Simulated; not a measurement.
# Photoemission of the MXene Hf3C2 with O ends, part 2 of 3

Aim: core-level components, unfolded bands and work function of the MXene Hf3C2 with O ends.

DFT, PBE, plane-wave PAW, default files, scalar-relativistic (the session's first sound run).

So far, work function, upper face (eV): step 2 (relaxing the atoms) 5.16.

**3. Bands by layer (continued)**

The planar mean, electrostatic potential oscillates, so the rows of the table below give means over windows of 1.01 Å about each position, cut where the curve ends. Its maxima inside the range that stand out by 2 % of the span (Å: eV): 9.0: -5.72, 10.0: -5.81, 11.7: -5.81, 12.7: -5.72. Its minima: 8.1: -13.2, 9.5: -7.52, 10.8: -12.4, 12.2: -7.52, 13.6: -13.2.

From the Fermi level. Planar mean, electrostatic potential against z; means over each step:

z (Å), planar mean, electrostatic potential (eV) and a bar from the least value:
```
     0.51        5.2 ##############################
     1.52        5.2 ##############################
     2.53        5.2 ##############################
     3.54        5.2 ##############################
     4.55        5.2 ##############################
     5.56        5.0 ##############################
     6.57        0.6 ######################
     7.58      -11.6 ##
     8.59       -9.7 #####
     9.60       -6.6 ##########
    10.61      -10.6 ###
    11.62       -7.7 ########
    12.63       -7.1 #########
    13.64      -12.6 
    14.65       -6.1 ###########
    15.66        4.3 #############################
    16.67        5.1 ##############################
    17.68        5.2 ##############################
    18.69        5.2 ##############################
    19.70        5.2 ##############################
    20.71        5.2 ##############################
```

The intensity has structure finer than the step of the table below, so its rows give means over 1 eV, whole bins alone (the curve runs from -30.0 to 1.43 eV). Peaks (eV: height): O K -4.6: 99.5; O K, E along x -4.6: 109; O K, E along y -4.6: 109; O K, E along z -4.1: 89.9; Hf L-beta5 -3.5: 100.0.

Shapes are the site's partial DOS without matrix elements, which overweights lines from ligand s bands. Intensity against emission energy less the core level's binding energy, zero at the Fermi level; means over each step; 7 of 9 lines; values in % of the unpolarised maximum:

```
emission energy less the core level's binding energy (eV)     O K  O K, E along x  O K, E along y  O K, E along z  Hf L-beta5     C K  C K, E along x
                                                      -29  0.0173          0.0181          0.0181          0.0158        2.33   0.403           0.459
                                                      -28  0.0173          0.0177          0.0177          0.0165        2.49   0.104           0.115
                                                      -27  0.0187          0.0190          0.0190          0.0180        2.70  0.0513          0.0559
                                                      -26  0.0205          0.0207          0.0207          0.0199        3.00  0.0350          0.0373
                                                      -25  0.0226          0.0228          0.0228          0.0222        3.42  0.0286          0.0299
                                                      -24  0.0253          0.0253          0.0253          0.0252        4.00  0.0262          0.0269
                                                      -23  0.0285          0.0282          0.0282          0.0291        4.82  0.0258          0.0261
                                                      -22  0.0328          0.0318          0.0318          0.0348        5.99  0.0269          0.0268
                                                      -21  0.0393          0.0362          0.0362          0.0454        7.67  0.0300          0.0290
                                                      -20  0.0542          0.0424          0.0424          0.0777        9.92  0.0390          0.0348
                                                      -19   0.148          0.0590          0.0590           0.327        12.2   0.109          0.0749
                                                      -18   0.163          0.0669          0.0669           0.357        13.1   0.106          0.0885
                                                      -17  0.0774          0.0664          0.0664          0.0994        12.7  0.0510          0.0486
                                                      -16  0.0792          0.0787          0.0787          0.0802        12.3  0.0528          0.0520
                                                      -15  0.0944          0.0978          0.0978          0.0876        12.8  0.0628          0.0625
                                                      -14   0.122           0.130           0.130           0.108        14.6  0.0819          0.0819
                                                      -13   0.201           0.220           0.220           0.162        17.9   0.137           0.137
                                                      -12   0.749           0.863           0.863           0.522        23.1   0.606           0.598
                                                      -11   0.499           0.528           0.528           0.440        29.9   0.997            1.06
                                                      -10   0.822           0.899           0.899           0.667        36.8    1.16            1.29
                                                       -9   0.730           0.821           0.821           0.548        42.0   0.621           0.663
                                                       -8   0.927            1.04            1.04           0.705        47.8   0.434           0.427
                                                       -7    2.53            2.95            2.95            1.68        58.8    1.15            1.15
                                                       -6    21.8            27.2            27.2            10.9        75.0    10.4            8.22
                                                       -5    72.3            83.8            83.8            49.3        90.4    19.2            20.0
                                                       -4    55.2            45.6            45.6            74.4        98.6    22.5            25.9
                                                       -3    17.0            11.6            11.6            27.9        98.7    64.1            61.7
                                                       -2    12.3            9.41            9.41            18.0        89.6    77.2            79.6
                                                       -1    7.36            6.86            6.86            8.34        72.0    48.4            42.3
                                                        0    1.54            1.35            1.35            1.76        52.5    6.69            6.90
```

Table of broadened DOS, unweighted empty DOS by E, zero at the Fermi level; read off at these points:

```
E (eV)  broadened DOS, unweighted empty DOS (states/eV/cell)
 -0.93                                                7.5e-6
 -0.72                                                2.9e-4
 -0.53                                               0.00503
 -0.33                                                0.0407
 -0.12                                                 0.161
 -0.03                                                 0.253
  0.07                                                 0.352
  0.17                                                 0.451
  0.38                                                 0.678
  0.57                                                 0.922
  0.78                                                 0.982
  0.97                                                 0.937
  1.18                                                  1.08
  1.38                                                  1.31
  1.57                                                  1.30
  1.77                                                  1.35
  1.98                                                  2.03
  2.08                                                  2.51
  2.27                                                  3.01
  2.48                                                  2.75
  2.67                                                  2.43
  2.88                                                  2.37
  3.08                                                  2.45
```

The spectra weight each projected shell by its atomic cross section (Dirac–Hartree–Slater) and angular factor, for linear light with the analyser at 0° from the polarisation. Broadening, on top of any smearing of the DOS itself: a Gaussian of 0.35 eV and a Lorentzian of 0.05 eV plus 0.03 times the binding energy (full widths), Fermi edge at 300 K. Each atom is damped by exp[−depth/(λ cos θ)], θ = 45° from the normal, λ from the universal curve. Curves are cut 10 eV under the photon energy, above any shell that the free atom's threshold puts out of reach, or at the lower edge of the window: 10.2 eV at 21.2 eV, 30 eV at 60 eV, 30 eV at 150 eV, 30 eV at 1486.7 eV and 30 eV at 5414.7 eV. A star in tables and legends marks shells that hold the states left over by the projection (0.2 % of the filled ones), a stand-in for orbitals that the files don't project on. Dipole terms alone, which is rough above 3 keV; no background, satellites or final-state effects.

How the area divides among the shells (%):

```
shell  21.2 eV  60 eV  150 eV  1486.7 eV  5414.7 eV
 O 2s      0.0    8.5     5.3        1.4        3.4
 O 2p     36.0   44.4     8.4        0.1        0.1
Hf 5p      0.0    5.1     0.2        2.3       20.0
Hf 5d     32.1    8.7     0.4        2.6        9.7
Hf 4f      0.0   22.0    82.7       93.1       64.8
 C 2s      2.4    3.7     1.8        0.3        0.7
 C 2p     29.3    7.4     1.0        0.0        0.0
```

The window's lower edge cuts through Hf 5p, so the shares at energies that reach it are artefacts of the cut.

Regions along c: top from 12.4 to 18.5 Å, middle from 9.3 to 12.4 Å. The top region's edge passes close to a layer, so the weights are only a guide.

States with weight above 0.08 nearest the zero at K of the zone, within the window kept, -6.4 to 3.5 eV (levels that the program groups as degenerate share a row):

```
E (eV)  weight, total  weight, top  weight, middle
 -5.07           2.00         0.99            0.02
 -4.85           2.00         0.82            0.35
 -4.82           1.00         0.32            0.36
 -4.18           1.00         0.46            0.09
 -3.20           1.00         0.38            0.23
 -3.13           2.00         0.41            1.19
 -2.50           2.00         0.51            0.99
 -2.27           1.00         0.31            0.38
  2.75           2.00         0.72            0.57
  3.46           2.00         0.92            0.17
```

States with weight above 0.08 nearest the zero at Γ of the zone, within the window kept, -6.4 to 3.5 eV (levels that the program groups as degenerate share a row):

```
E (eV)  weight, total  weight, top  weight, middle
 -5.00           2.00         0.98            0.04
 -4.92           1.00         0.44            0.13
 -3.21           1.00         0.35            0.30
 -1.84           2.00         0.25            1.50
 -0.67           1.00         0.30            0.39
  0.28           2.00         0.47            1.05
  1.84           2.00         0.54            0.92
  1.86           1.00         0.26            0.48
  2.78           2.00         0.94            0.12
  3.29           1.00         0.34            0.31
```

States with weight above 0.08 nearest the zero at M of the zone, within the window kept, -6.4 to 3.5 eV (levels that the program groups as degenerate share a row):

```
E (eV)  weight, total  weight, top  weight, middle
 -4.35           1.00         0.29            0.41
 -3.92           1.00         0.49            0.02
 -3.85           1.00         0.44            0.12
 -3.07           1.00         0.21            0.57
 -2.97           1.00         0.23            0.54
 -2.21           1.00         0.17            0.66
 -1.08           1.00         0.28            0.44
 -0.81           1.00         0.22            0.56
 -0.01           1.00         0.29            0.41
  2.00           1.00         0.41            0.18
```

The largest force component on a free atom is 0.002 eV/Å, so the atoms are at rest for these settings too. At the Fermi level the DOS is 0.65 states/eV a cell, and on the broadened curves Hf 5d holds 51 % of the total there.

**4. With spin–orbit coupling**

This step: DFT, PBE, plane-wave PAW, default files, with spin-orbit coupling.

Spin–orbit coupling splits and shifts levels of heavy atoms, so the bands are solved again with spinors.

input.yaml reads:

```yaml
crystal:
  lattice:
    - [3.2759174925, 0.0, 0.0]
    - [-1.6379587463, 2.8370277692, 0.0]
    - [0.0, 0.0, 21.7]
  atoms:
    - { symbol: O, position: [0.6666666667, 0.3333333333, 0.6691440309] }
    - { symbol: Hf, position: [0.3333333333, 0.6666666667, 0.6259389225] }
    - { symbol: C, position: [0.0, 0.0, 0.5622348088] }
    - { symbol: Hf, position: [0.6666666667, 0.3333333333, 0.5] }
    - { symbol: C, position: [0.3333333333, 0.6666666667, 0.4377651912] }
    - { symbol: Hf, position: [0.0, 0.0, 0.3740610775] }
    - { symbol: O, position: [0.6666666667, 0.3333333333, 0.3308559691] }
kpoints:
  mp_grid: { grid: [12, 12, 1] }
  band_path:
    path:
      - [0.3333333333333, 0.3333333333333, 0.0]
      - [0.0, 0.0, 0.0]
      - [0.5, 0.0, 0.0]
      - [0.3333333333333, 0.3333333333333, 0.0]
    npoints: 20
scf:
  occupations: { method: fermi_dirac, width: 0.05 }
  n_extra_bands: 16
hamiltonian:
  xc: pbe
  pseudopotentials: { kind: paw_fr }
output:
  forces: true
  write_potential: true
  volumetric_format: []
  fatbands: true
magnetization:
  noncollinear: true
  spin_orbit: true
```

On the command line:

```bash
$ dft run input.yaml --threads 4 --pin off --max-ram 12288MiB --backend cpu --events-out ev --progress --plain --runs-dir out
```

Wall time 3.2 min (4 threads of Arm Neoverse V1, shared host); peak memory 2.3 GiB; 13 min of CPU time.

This step gave:

| Quantity | Value |
| --- | --- |
| free energy | -48864.8154 eV |
| energy at zero smearing | -48864.8125 eV |
| smearing term TS | 0.005682 eV |
| Fermi energy | 4.864 eV |
| work function, upper face | 5.151 eV |
| work function, lower face | 5.151 eV |

Electronic bands along the path, in eV, zero at the Fermi level; # counts the bands kept:

```
  point     #9    #10    #11    #12    #13    #14    #15    #16
      K  -2.52  -2.52  -2.47  -2.47  -2.22  -2.22   2.70   2.70
halfway  -1.95  -1.95  -1.81  -1.81  -1.44  -1.44   1.62   1.62
      Γ  -0.68  -0.68   0.23   0.23   0.31   0.31   1.70   1.70
halfway  -1.96  -1.96  -1.18  -1.18  -0.87  -0.87   0.62   0.62
      M  -2.20  -2.20  -1.12  -1.12  -0.74  -0.74  -0.01  -0.01
halfway  -2.46  -2.46  -2.25  -2.25  -1.51  -1.51   1.38   1.38
      K  -2.52  -2.52  -2.47  -2.47  -2.22  -2.22   2.70   2.70
```

Side by side:

```
                      quantity  this run  base run  difference
work function, upper face (eV)    5.1512    5.1555    -0.00430
work function, lower face (eV)    5.1512    5.1555    -0.00430
```

Of the bands kept, 6 cross the Fermi level on this path (spinor bands, one electron each).

**5. Core levels by total-energy differences**

This step: DFT, PBE, plane-wave PAW, default files, scalar-relativistic.

System of this step: Hf3C2O2. The cell holds 28 atoms: 8 O, 12 Hf and 8 C. Cell: a = 6.552 Å, b = 6.552 Å, c = 21.700 Å, α = 90.0°, β = 90.0°, γ = 120.0°. It derives from Hf3C2. How the cell was made: MXene sheet; termination: O; lattice typed at the start. Regions: L1, 4 atoms (4 O); L2, 4 atoms (4 Hf); L3, 4 atoms (4 C); in, 8 atoms (4 Hf and 4 C); rest, 8 atoms (4 Hf and 4 O). Vacuum lies along c.

XPS shifts tell sites apart. Each chosen atom gets a core hole in a self-consistent pass of its own, in a cell repeated 2×2×1 to part the hole from its images.

input.yaml reads:

```yaml
crystal:
  lattice:
    - [6.551834985, 0.0, 0.0]
    - [-3.2759174925, 5.6740555384, 0.0]
    - [0.0, 0.0, 21.7]
  atoms:
    - { symbol: O, position: [0.3333333333, 0.1666666667, 0.6691440309] }
    - { symbol: O, position: [0.3333333333, 0.6666666667, 0.6691440309] }
    - { symbol: O, position: [0.8333333333, 0.1666666667, 0.6691440309] }
    - { symbol: O, position: [0.8333333333, 0.6666666667, 0.6691440309] }
    - { symbol: Hf, position: [0.1666666667, 0.3333333333, 0.6259389225] }
    - { symbol: Hf, position: [0.1666666667, 0.8333333333, 0.6259389225] }
    - { symbol: Hf, position: [0.6666666667, 0.3333333333, 0.6259389225] }
    - { symbol: Hf, position: [0.6666666667, 0.8333333333, 0.6259389225] }
[... 16 atom lines left out ...]
    - { symbol: O, position: [0.3333333333, 0.1666666667, 0.3308559691] }
    - { symbol: O, position: [0.3333333333, 0.6666666667, 0.3308559691] }
    - { symbol: O, position: [0.8333333333, 0.1666666667, 0.3308559691] }
    - { symbol: O, position: [0.8333333333, 0.6666666667, 0.3308559691] }
kpoints:
  mp_grid: { grid: [6, 6, 1] }
scf:
  occupations: { method: fermi_dirac, width: 0.05 }
  n_extra_bands: 8
hamiltonian:
  xc: pbe
  pseudopotentials: { kind: paw }
output:
  forces: true
  write_potential: true
  volumetric_format: []
  core_levels:
    shells: { C: "1s", Hf: "4f", O: "1s" }
    counted_from: fermi_level
    add_spin: false
```

It took 4.7 min on 4 threads; peak memory 4 GiB.

Numbers from this step:

```yaml
free_energy: -195235.7466 eV
energy_at_zero_smearing: -195235.7351 eV
smearing_term_ts: 0.02306 eV
fermi_energy: 4.860 eV
symmetry_operations: 48
work_function_upper_face: 5.156 eV
work_function_lower_face: 5.156 eV
```

Each level is the free energy with the hole less that without it. The electron goes to the Fermi level, so the difference is a binding energy from E_F. The hole's nearest image is 6.6 Å away, and the holes carry no spin, so absolute levels are rough.

```
atom       region  shell  level (eV)  shift (eV)  potential at nucleus, shift (V)   j lines (eV)                 doubts
  O1      layer 1     1s      529.34           -                            +0.00              -                      -
 Hf5      layer 2     4f       16.28       +1.00                            +0.68  17.23 / 15.57  dataset error 0.04 eV
  C9      layer 3     1s      281.12           -                            +0.00              -                      -
Hf13  inner group     4f       15.29       +0.00                            +0.00  16.24 / 14.57  dataset error 0.04 eV
```

Levels of p, d and f shells are means over their two j lines, weighted by degeneracy; the splitting comes from the atom's own solve. Shifts count from the last listed atom of each element. A higher potential at the nucleus binds core electrons more tightly, so that column is a rough initial-state shift.

The Hf 4f lines of the listed atoms alone (other atoms of the cell aren't counted), as Gaussians 0.5 eV wide, no depth weighting. Intensity against Hf 4f level; read off at these points:

```
Hf 4f level (eV)  intensity (%)
           13.60        0.00285
           13.80          0.135
           14.00           2.64
           14.20           21.4
           14.40           71.6
           14.56           99.3
           14.60           98.6
           14.80           56.2
           15.00           16.0
           15.20           23.4
           15.40           72.8
           15.60           99.2
           15.80           63.8
           16.00           52.5
           16.20           74.7
           16.40           55.9
           16.60           18.4
           16.80           11.6
           17.00           40.8
           17.20           73.7
           17.24           74.6
           17.40           55.0
           17.60           16.9
           17.80           2.16
           18.00          0.112
           18.20        0.00247
```

(Part 2 of 3 ends here.)

[Logs are printed without paths, hosts, clocks, repeated set-up lines and the standing remarks that a program may print on its own settings, such as how far it seeks lower states.]

[Hosts, paths, dates, database ids (printed as entryN), source tags and the programs' standing remarks are cut or masked in the printed files.]

[Maps of the electrostatic potential energy from the program leave out the sawtooth potential of an applied field or a dipole correction, so their vacuum need not be flat; work functions include it.]
